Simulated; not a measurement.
# Alpha-Ga2Se3 ferroelectric layer bilayer (AB) in a perpendicular field

Wanted: the out-of-plane response of the alpha-Ga2Se3 ferroelectric layer bilayer (AB). A positive field points along +c.

Calculated with an electronic-structure code; plane-wave DFT, PBE-D4, built-in PAW, in the first sound run; inputs show where later runs differ.

### 1. The starting structure

The cell holds 10 atoms: 6 Se and 4 Ga. Cell: a = 3.840 Å, b = 3.840 Å, c = 63.440 Å, α = 90.0°, β = 90.0°, γ = 120.0°. Regions: layer 1: alpha-Ga2Se3 ferroelectric layer, 5 atoms (3 Se and 2 Ga); layer 2: alpha-Ga2Se3 ferroelectric layer, 5 atoms (3 Se and 2 Ga). Vacuum lies along c.

### 2. Relaxation

The starting cell is a guess, so the in-plane lattice and the atoms are relaxed first, with the slab cut off from its images along the normal.

File input.yaml:

```yaml
crystal:
  lattice:
    - [3.84, 0.0, 0.0]
    - [-1.92, 3.3255375505, 0.0]
    - [0.0, 0.0, 63.4402968873]
  atoms:
    - { symbol: Se, position: [0.0, 0.0, 0.3720033032] }
    - { symbol: Ga, position: [0.3333333333, 0.6666666667, 0.3915416108] }
    - { symbol: Se, position: [0.3333333333, 0.6666666667, 0.4296877122] }
    - { symbol: Ga, position: [0.6666666667, 0.3333333333, 0.4558640149] }
    - { symbol: Se, position: [0.0, 0.0, 0.4755675796] }
    - { symbol: Se, position: [0.6666666667, 0.3333333333, 0.5244324204] }
    - { symbol: Ga, position: [0.0, 0.0, 0.543970728] }
    - { symbol: Se, position: [0.0, 0.0, 0.5821168294] }
    - { symbol: Ga, position: [0.3333333333, 0.6666666667, 0.608293132] }
    - { symbol: Se, position: [0.6666666667, 0.3333333333, 0.6279966968] }
  periodic: [true, true, false]
kpoints:
  mp_grid: { grid: [12, 12, 1] }
hamiltonian:
  xc: pbe
  dispersion: d4
scf:
  occupations: { method: fermi_dirac, width: 0.05 }
  convergence: { dr2_threshold: 1.0e-09 }
relax:
  f_tol: 0.004
  max_steps: 90
  cell: {}
output:
  write_potential: true
  write_density: true
  volumetric_format: npy
```

On the command line:

```
dft run input.yaml --threads 4 --pin off --max-ram 12288MiB --backend cpu --events-out ev --progress --plain --runs-dir out
```

Numbers of over 12 decimals in the logs are rounded to 6 here.

What it wrote:

```text
Warning: relax.cell: scf.convergence.dr2_threshold = 1e-9 eV is looser than the 1.4523206452e-10 eV advised for a relaxation that steers and ends on the stress (1e-10 eV for each atom of the cell: 10, times the square of relax.cell.stress_2d_tol = 0.05 N/m over 26.2 Å (the atoms' height at the walk's start and 5 Å past either face), 1.905e-2 GPa, over a crystal's default 0.05). What an SCF threshold leaves in a stress goes as its square root, and in the free energy as the threshold itself, and one threshold admits the most on a small cell: [figures from the program's tests cut] Set scf.convergence.dr2_threshold to 1.4523206452e-10 eV or tighter. [rest of the remark cut]
Engine: dft, x86_64-unknown-linux-gnu
Pseudopotentials: kind: paw
Pseudopotential: Se, paw, valence charge 16, recommended cutoff 420 eV (normal), Se.paw
Pseudopotential: Ga, paw, valence charge 13, recommended cutoff 420 eV (normal), Ga.paw
Functional definition: PBE
  parameter kappa = 0.804
  parameter beta = 0.066725
  exchange = pbe_x(kappa = kappa, mu = beta*pi^2/3)
  correlation = pbe_c(beta = beta)
Crystal: 10 atoms, lattice volume = 810.137 Å³
Basis set: ecut = 420 eV, 15765 PW (Γ), exchange–correlation on 54×54×864 points (8 copies of the dense FFT grid, shifted against one another)
Bands: 89, of which v1, the nominal top of the filled ones, is band 74 counted from 1 (73 counted from 0)
Symmetry: 6 space group operations
Space group: P3m1 (ITA 156), of the structure as read, at distance tolerance 9.3e-5 Å
k-points: 19 of 144 (time reversal used)
Non-local potential: Se, projectors of the file, l = 0: 2, l = 1: 2, l = 2: 3, l = 3: 1
Non-local potential: Ga, projectors of the file, l = 0: 2, l = 1: 2, l = 2: 3, l = 3: 1
PAW form: soft (Blöchl's): semilocal exchange-correlation on the pseudo side does not see the compensation charge
PAW one-centre angular grid: Se, 590 points (default); XC on 64 Gauss nodes
PAW one-centre angular grid: Ga, 590 points (default); XC on 64 Gauss nodes
Initial density: superposition of atomic densities (neutral atoms: chi_scale 0, normalization atom), corrected by the library's trained network
Initial wavefunctions: pseudopotential atomic-orbital guess
Functional: x = pbe(κ = 0.804, μ = 0.219515), c = pbe(β = 0.066725)
SCF iter   1: F=—  HF=-47955.049987 eV  |F-HF|=—  |Δ(HF+E_count)|=         —  Δρ=1.40e-3  dr2=6.00e-1  ethr=1.77e-3  ⟨swp⟩=9.3  Hψ=7451  notcnv=0  defer=73
preconditioner: auto → Resta (q_TF=auto, 2.055 Å⁻¹)  ε∞=1.8  [insulator: Δε(μ)=0.741 eV  Ē_g=13.983 eV  σ=0.050 eV  W_gap=1.00  n_scr=142 (ndim 8)  ℏωp=12.2 eV  f_vac=0.692  D(μ)=0.00/eV (n_scr^D=0)  ε∞_Penn≈1.8  vacuum switching on, ρ_ref=1.4e-2 e/Å³]
SCF iter   2: F=—  HF=-47957.413090 eV  |F-HF|=—  |Δ(HF+E_count)|=    2.36e0  Δρ=2.27e-2  dr2=5.30e2  ethr=4.05e-4  ⟨swp⟩=4.2  Hψ=3001  notcnv=0  defer=142  recentre
preconditioner: auto → LDOS  [metal: Δε(μ)=0.054 eV  Ē_g=13.536 eV  σ=0.050 eV  W_gap=0.25  n_scr=142 (ndim 8)  ℏωp=12.2 eV  f_vac=0.692  D(μ)=5.45/eV (n_scr^D=22)  β→1.0]
SCF iter   3: F=—  HF=-47955.029492 eV  |F-HF|=—  |Δ(HF+E_count)|=    2.38e0  Δρ=9.90e-4  dr2=4.64e-1  ethr=4.05e-4  ⟨swp⟩=3.9  Hψ=2574  notcnv=0  defer=124
SCF iter   4: F=—  HF=-47955.017081 eV  |F-HF|=—  |Δ(HF+E_count)|=   1.24e-2  Δρ=7.21e-4  dr2=3.12e-1  ethr=3.13e-4  ⟨swp⟩=1.8  Hψ=2089  notcnv=0  defer=118
SCF iter   5: F=—  HF=-47955.009830 eV  |F-HF|=—  |Δ(HF+E_count)|=   7.25e-3  Δρ=5.87e-4  dr2=2.42e-1  ethr=2.11e-4  ⟨swp⟩=2.1  Hψ=1995  notcnv=0  defer=118
SCF iter   6: F=—  HF=-47955.005271 eV  |F-HF|=—  |Δ(HF+E_count)|=   4.56e-3  Δρ=4.77e-4  dr2=1.94e-1  ethr=1.63e-4  ⟨swp⟩=1.5  Hψ=1591  notcnv=0  defer=118
SCF iter   7: F=—  HF=-47955.001974 eV  |F-HF|=—  |Δ(HF+E_count)|=   3.30e-3  Δρ=4.03e-4  dr2=1.58e-1  ethr=1.31e-4  ⟨swp⟩=1.1  Hψ=1723  notcnv=0  defer=127
SCF iter   8: F=—  HF=-47954.998637 eV  |F-HF|=—  |Δ(HF+E_count)|=   3.34e-3  Δρ=3.67e-4  dr2=1.32e-1  ethr=1.06e-4  ⟨swp⟩=1.1  Hψ=1676  notcnv=0  defer=136
SCF iter   9: F=—  HF=-47954.996110 eV  |F-HF|=—  |Δ(HF+E_count)|=   2.53e-3  Δρ=3.32e-4  dr2=1.13e-1  ethr=8.93e-5  ⟨swp⟩=1.1  Hψ=1678  notcnv=0  defer=144
SCF iter  10: F=—  HF=-47954.993807 eV  |F-HF|=—  |Δ(HF+E_count)|=   2.30e-3  Δρ=3.16e-4  dr2=8.81e-2  ethr=7.61e-5  ⟨swp⟩=1.1  Hψ=1560  notcnv=0  defer=144
SCF iter  11: F=—  HF=-47954.986875 eV  |F-HF|=—  |Δ(HF+E_count)|=   6.93e-3  Δρ=4.13e-4  dr2=2.35e-2  ethr=5.95e-5  ⟨swp⟩=2.1  Hψ=1732  notcnv=0  defer=144
SCF iter  12: F=—  HF=-47954.983819 eV  |F-HF|=—  |Δ(HF+E_count)|=   3.06e-3  Δρ=2.13e-4  dr2=5.45e-3  ethr=1.59e-5  ⟨swp⟩=2.3  Hψ=2200  notcnv=0  defer=149
SCF iter  13: F=—  HF=-47954.983411 eV  |F-HF|=—  |Δ(HF+E_count)|=   4.09e-4  Δρ=1.01e-4  dr2=2.68e-4  ethr=3.68e-6  ⟨swp⟩=2.3  Hψ=1748  notcnv=0  defer=149
SCF iter  14: F=—  HF=-47954.983426 eV  |F-HF|=—  |Δ(HF+E_count)|=   1.53e-5  Δρ=8.88e-5  dr2=2.90e-4  ethr=1.81e-7  ⟨swp⟩=2.7  Hψ=2589  notcnv=0  defer=149
SCF iter  15: F=—  HF=-47954.983406 eV  |F-HF|=—  |Δ(HF+E_count)|=   2.06e-5  Δρ=5.04e-5  dr2=1.23e-4  ethr=1.81e-7  ⟨swp⟩=2.1  Hψ=1783  notcnv=0  defer=149
SCF iter  16: F=—  HF=-47954.983400 eV  |F-HF|=—  |Δ(HF+E_count)|=   5.81e-6  Δρ=2.55e-5  dr2=4.11e-5  ethr=8.34e-8  ⟨swp⟩=2.5  Hψ=1862  notcnv=0  defer=149
SCF iter  17: F=—  HF=-47954.983442 eV  |F-HF|=—  |Δ(HF+E_count)|=   4.22e-5  Δρ=6.37e-6  dr2=1.03e-5  ethr=2.77e-8  ⟨swp⟩=2.7  Hψ=1940  notcnv=0  defer=149
SCF iter  18: F=—  HF=-47954.983585 eV  |F-HF|=—  |Δ(HF+E_count)|=   1.43e-4  Δρ=2.66e-6  dr2=1.41e-7  ethr=6.99e-9  ⟨swp⟩=2.3  Hψ=2021  notcnv=0  defer=149
SCF iter  19: F=—  HF=-47954.983585 eV  |F-HF|=—  |Δ(HF+E_count)|=   6.48e-8  Δρ=1.27e-6  dr2=4.80e-8  ethr=9.52e-11  ⟨swp⟩=3.0  Hψ=2593  notcnv=0  defer=149
SCF iter  20: F=—  HF=-47954.983585 eV  |F-HF|=—  |Δ(HF+E_count)|=   9.92e-9  Δρ=5.26e-7  dr2=1.35e-9  ethr=3.24e-11  ⟨swp⟩=2.1  Hψ=2009  notcnv=0  defer=149
SCF iter  21: F=-47954.983585 eV  HF=-47954.983585 eV  |F-HF|=2.66e-9  |Δ(HF+E_count)|=   7.45e-9  Δρ=2.14e-7  dr2=5.80e-10  ethr=1.00e-12  ⟨swp⟩=9.5  Hψ=10986  notcnv=0
SCF 1 converged in 21 iterations: F = -47954.983585 eV  dr2 = 5.80e-10
  greatest PAW one-centre occupation: 1.000 electrons in one spin orbital (limit 2), on the Se atom at site 4 (counted from 0), in its partial waves of l = 2
relax step   1: F+E_penalty+E_count = -47954.98358548 eV  Δ(F+E_penalty+E_count) = +0.000e0 eV  max|allowed force component| = 8.096e-1 eV/Å  Δτ_max = 0.0000 Å  P = -5.864 N/m  Ω = 810.137 Å³  fix = [c, alpha, beta]  reactions: c +0.000 N/m  (21 SCF iters, accepted)
Crystal: 10 atoms, lattice volume = 795.014 Å³
[...]
SCF iter  10: F=—  HF=-47955.238388 eV  |F-HF|=—  |Δ(HF+E_count)|=   8.71e-8  Δρ=8.38e-7  dr2=9.56e-9  ethr=8.67e-11  ⟨swp⟩=3.0  Hψ=2759  notcnv=0  defer=150
SCF iter  11: F=—  HF=-47955.238388 eV  |F-HF|=—  |Δ(HF+E_count)|=   2.71e-8  Δρ=3.62e-7  dr2=2.96e-9  ethr=6.46e-12  ⟨swp⟩=3.0  Hψ=3355  notcnv=0  defer=150
SCF iter  12: F=-47955.238388 eV  HF=-47955.238388 eV  |F-HF|=2.55e-9  |Δ(HF+E_count)|=   7.06e-9  Δρ=1.33e-7  dr2=3.33e-10  ethr=1.00e-12  ⟨swp⟩=10.2  Hψ=11496  notcnv=0
SCF 3 converged in 12 iterations: F = -47955.238388 eV  dr2 = 3.33e-10
relax step   3: F+E_penalty+E_count = -47955.23838811 eV  Δ(F+E_penalty+E_count) = -4.603e-2 eV  max|allowed force component| = 1.719e-1 eV/Å  Δτ_max = 0.1947 Å  P = +0.087 N/m  Ω = 784.197 Å³  energy of the carried Pulay correction = +1.306e-3 eV  fix = [c, alpha, beta]  reactions: c +0.000 N/m  (12 SCF iters, accepted)
[...]
relax step   4: F+E_penalty+E_count = -47955.24165603 eV  Δ(F+E_penalty+E_count) = -3.268e-3 eV  max|allowed force component| = 8.528e-2 eV/Å  Δτ_max = 0.0324 Å  P = -0.109 N/m  Ω = 785.669 Å³  energy of the carried Pulay correction = +1.231e-3 eV  fix = [c, alpha, beta]  reactions: c -0.000 N/m  (10 SCF iters, accepted)
[...]
relax step   5: F+E_penalty+E_count = -47955.24250844 eV  Δ(F+E_penalty+E_count) = -8.524e-4 eV  max|allowed force component| = 1.458e-2 eV/Å  Δτ_max = 0.0138 Å  P = +0.005 N/m  Ω = 785.059 Å³  energy of the carried Pulay correction = +1.262e-3 eV  fix = [c, alpha, beta]  reactions: c +0.000 N/m  (10 SCF iters, accepted)
[...]
relax step   6: F+E_penalty+E_count = -47955.24253097 eV  Δ(F+E_penalty+E_count) = -2.252e-5 eV  max|allowed force component| = 8.741e-4 eV/Å  Δτ_max = 0.0017 Å  P = +0.006 N/m  Ω = 785.038 Å³  energy of the carried Pulay correction = +1.263e-3 eV  fix = [c, alpha, beta]  reactions: c +0.000 N/m  (7 SCF iters, accepted)
Initial wavefunctions: pseudopotential atomic-orbital guess (no wavefunctions were taken with the density)
iter 1 solved again at ethr=2.70e-7 eV; its pass at ethr=3.10e-3 eV (dr2=4.00e-4 eV) is discarded
SCF iter   1: F=—  HF=-47955.241003 eV  |F-HF|=—  |Δ(HF+E_count)|=         —  Δρ=1.66e-5  dr2=6.64e-7  ethr=2.70e-7  ⟨swp⟩=5.3  Hψ=14501  notcnv=0
preconditioner: auto → LDOS  [insulator: Δε(μ)=0.186 eV  Ē_g=14.156 eV  σ=0.050 eV  W_gap=0.70  n_scr=130 (ndim 8)  ℏωp=12.4 eV  f_vac=0.699  D(μ)=0.41/eV (n_scr^D=6)  ε∞_Penn≈1.8  β→1.0]
SCF iter   2: F=—  HF=-47955.241177 eV  |F-HF|=—  |Δ(HF+E_count)|=   1.74e-4  Δρ=1.64e-5  dr2=1.04e-6  ethr=4.49e-10  ⟨swp⟩=4.2  Hψ=5142  notcnv=0
SCF iter   3: F=—  HF=-47955.241176 eV  |F-HF|=—  |Δ(HF+E_count)|=   1.29e-6  Δρ=6.40e-6  dr2=2.83e-7  ethr=4.49e-10  ⟨swp⟩=2.9  Hψ=3230  notcnv=0
SCF iter   4: F=—  HF=-47955.241176 eV  |F-HF|=—  |Δ(HF+E_count)|=   2.82e-7  Δρ=1.50e-6  dr2=4.22e-8  ethr=1.91e-10  ⟨swp⟩=3.0  Hψ=3165  notcnv=0
SCF iter   5: F=—  HF=-47955.241176 eV  |F-HF|=—  |Δ(HF+E_count)|=   1.72e-8  Δρ=4.08e-7  dr2=1.25e-8  ethr=2.85e-11  ⟨swp⟩=2.5  Hψ=2884  notcnv=0
SCF iter   6: F=-47955.241176 eV  HF=-47955.241176 eV  |F-HF|=1.37e-9  |Δ(HF+E_count)|=  9.46e-11  Δρ=1.42e-7  dr2=3.05e-10  ethr=1.00e-12  ⟨swp⟩=13.9  Hψ=14244  notcnv=0
SCF 7 converged in 6 iterations: F = -47955.241176 eV  dr2 = 3.05e-10
relax step   7: F+E_penalty+E_count = -47955.24117554 eV  Δ(F+E_penalty+E_count) = +1.355e-3 eV  max|allowed force component| = 8.727e-4 eV/Å  Δτ_max = 0.0000 Å  P = +0.012 N/m  Ω = 785.038 Å³  fix = [c, alpha, beta]  reactions: c +0.000 N/m  stress off target by 1.17e-2 N/m on what of the cell is left free  SCF on the basis re-selected at this cell (its energy is not comparable with the rows above)  (6 SCF iters)
basis re-selected at this cell: Δ(F+E_penalty+E_count) = +1.355e-3 eV, ΔP = +0.005 N/m vs the last step (what re-selecting the basis moved, of the pressure what is left beyond the Pulay correction that the steps carried, after the strain that the cell walked since its last selection, with what the two solves' SCF thresholds leave and, on support functions, any second-order correction that the steps lacked; it is no m [...]
WARN: The output density's exchange-correlation potential varies sharply where the density is thin. Do not read a vacuum level from v_tot or v_xc, or from such a field of the output density. On a cell that repeats whose density bears no net charge and no dipole along the vacuum's axis use v_es (v_loc + v_h of the components); under efield.dipole_correction with no amplitude use v_es + v_field, which holds any externa [...]
SCF converged after 6 iterations
Free energy (F): -47955.241176 eV
Harris-Foulkes:  -47955.241176 eV  (|F-HF|=1.37e-9)
Internal energy: -47955.237040 eV  (E = F + TS)
E sigma→0 (E₀):  -47955.239108 eV
Entropy (-TS):   -0.004135 eV (-0.414 meV/atom)
Fermi energy:    -4.849330 eV
--- Per-component energies (eV) ---
  E_band       = -4489.777628
  E_kinetic    = 1174.184345
  E_local      = -1585671.473633  (includes V_loc(G=0)·N_el)
  E_nonlocal   = -1868.259589
  E_hartree    = 791520.530794
  E_xc         = -899.640976
  E_vxc        = -818.719422  (∫ρ·V_xc dr)
  E_paw        = -19432.051596  (= ΣΔE_a)
  E_vpaw       = -346.555520  (= ΣTr[D̂ρ^β])
  E_aug_tail   = -0.004051  (compensation charges beyond the density's cutoff)
  E_ewald      = 767225.192707
  E_disp       = -3.715042  (pairwise vdW)
  E_smearing   = -0.004135  (= −TS)
  E_closure    = -0.000000  (closes the sum)
  Σ components = -47955.241176   (vs F -47955.241176, Δ=0.00e0)
--- Forces (eV/Å), atoms counted from 1 ---
  atom   1  Se     0.00000000    -0.00000000     0.00029411
  atom   2  Ga     0.00000000     0.00000000     0.00047371
  atom   3  Se     0.00000000    -0.00000000    -0.00035410
  atom   4  Ga    -0.00000000     0.00000000     0.00087257
  atom   5  Se     0.00000000     0.00000000    -0.00061706
  atom   6  Se     0.00000000    -0.00000000    -0.00042439
  atom   7  Ga     0.00000000     0.00000000    -0.00000128
  atom   8  Se     0.00000000    -0.00000000    -0.00040637
  atom   9  Ga     0.00000000     0.00000000     0.00079510
  atom  10  Se     0.00000000     0.00000000    -0.00063346
  max |Σ_I F_I| component: 1.18e-6 eV/Å
--- 2D stress c σ (N/m, compression-positive) ---
        0.011697       0.000000       0.000000
        0.000000       0.011697       0.000000
        0.000000       0.000000       0.000000
  P = ½ c Tr σ = 0.0117 N/m
--- Band table (eV; the first three rows and the last of 19) ---
  k-point 0: bands = [... 70 lower, -5.3083, -5.3083, -5.1772, -5.1772, -4.7866, -4.0176, -3.2946, -2.8770, ... 11 higher]
  k-point 1: bands = [... 70 lower, -5.9314, -5.6189, -5.3998, -5.0167, -4.3308, -3.5315, -3.0369, -2.4647, ... 11 higher]
  k-point 2: bands = [... 70 lower, -6.0566, -5.9094, -5.8971, -4.9726, -3.8466, -3.1220, -2.8961, -2.2199, ... 11 higher]
  k-point 18: bands = [... 70 lower, -7.4765, -7.0753, -6.4658, -5.5377, -3.9042, -3.4131, -3.0049, -2.4089, ... 11 higher]
  the weakly bound empty levels are not read free of the cell's end (no_gap_told)
--- Relaxed structure (6 steps of the walk, 6 accepted, 1 SCFs on fresh bases) ---
  F+E_penalty+E_count = -47955.24117554 eV   max|allowed force component| = 8.727e-4 eV/Å   (the final SCF, on the basis selected at the relaxed cell)
  cell:  # Å, volume = 785.0382 Å³
    - [3.780049, 0.0, 0]
    - [-1.890025, 3.273619, 0]
    - [0, 0, 63.4402968873]
  atoms:
    - { symbol: Se, position: [0, 0, 0.376409] }
    - { symbol: Ga, position: [0.333333, 0.666667, 0.394619] }
    - { symbol: Se, position: [0.333333, 0.666667, 0.431482] }
    - { symbol: Ga, position: [0.666667, 0.333333, 0.456407] }
    - { symbol: Se, position: [0, 0, 0.476216] }
    - { symbol: Se, position: [0.666667, 0.333333, 0.524691] }
    - { symbol: Ga, position: [0, 0, 0.542798] }
    - { symbol: Se, position: [0, 0, 0.579686] }
    - { symbol: Ga, position: [0.333333, 0.666667, 0.604655] }
    - { symbol: Se, position: [0.666667, 0.333333, 0.624510] }
```

It took 3.4 min on 4 threads of Intel Xeon Platinum 8488C (Sapphire Rapids), shared host; peak memory 2.4 GiB; 14 min of CPU time.

Step by step:

```tsv
step	energy less that of the first step (eV)	largest force component (eV/Å)	volume (Å³)
1	0.0000	0.8096	810.14
2	-0.2088	0.4310	795.01
3	-0.2548	0.1719	784.20
4	-0.2581	0.0853	785.67
5	-0.2589	0.0146	785.06
6	-0.2589	0.0009	785.04
7*	-0.2576	0.0009	785.04
```

Relaxation steps marked * repeat the geometry before them on a plane-wave basis chosen anew for their cell, so energy and pressure can jump there.

The run keeps the 6 symmetry operations that it works with, so distortions that break them were not tested.

```tsv
cell as run	before	after	change
a (Å)	3.840	3.780	-1.6 %
b (Å)	3.840	3.780	-1.6 %
```

The atoms that moved most (Å, along periodic axes as changes of fractional coordinates times the final cell, across vacuum about the mean position):

```tsv
atom	dx	dy	dz	length
Se1	0.000	0.000	0.279	0.279
Ga9	0.000	0.000	-0.231	0.231
Se10	0.000	0.000	-0.221	0.221
Ga2	0.000	0.000	0.195	0.195
Se8	0.000	0.000	-0.154	0.154
Se3	0.000	0.000	0.114	0.114
Ga7	0.000	0.000	-0.074	0.074
Se5	0.000	0.000	0.041	0.041
```

This step gave:

```yaml
energy_at_zero_smearing: -47955.2391 eV
```

The lattice constant a goes from 3.840 to 3.780 Å.

[end of part 1 of 4]

[Logs are printed without paths, hosts, clocks, repeated set-up lines and the standing remarks that a program may print on its own settings, such as how far it seeks lower states.]

[Hosts, paths, dates, database ids (printed as entryN), source tags and the programs' standing remarks are cut or masked in the printed files.]

[Maps of the electrostatic potential energy from the program leave out the sawtooth potential of an applied field or a dipole correction, so their vacuum need not be flat; planar profiles and work functions include it.]
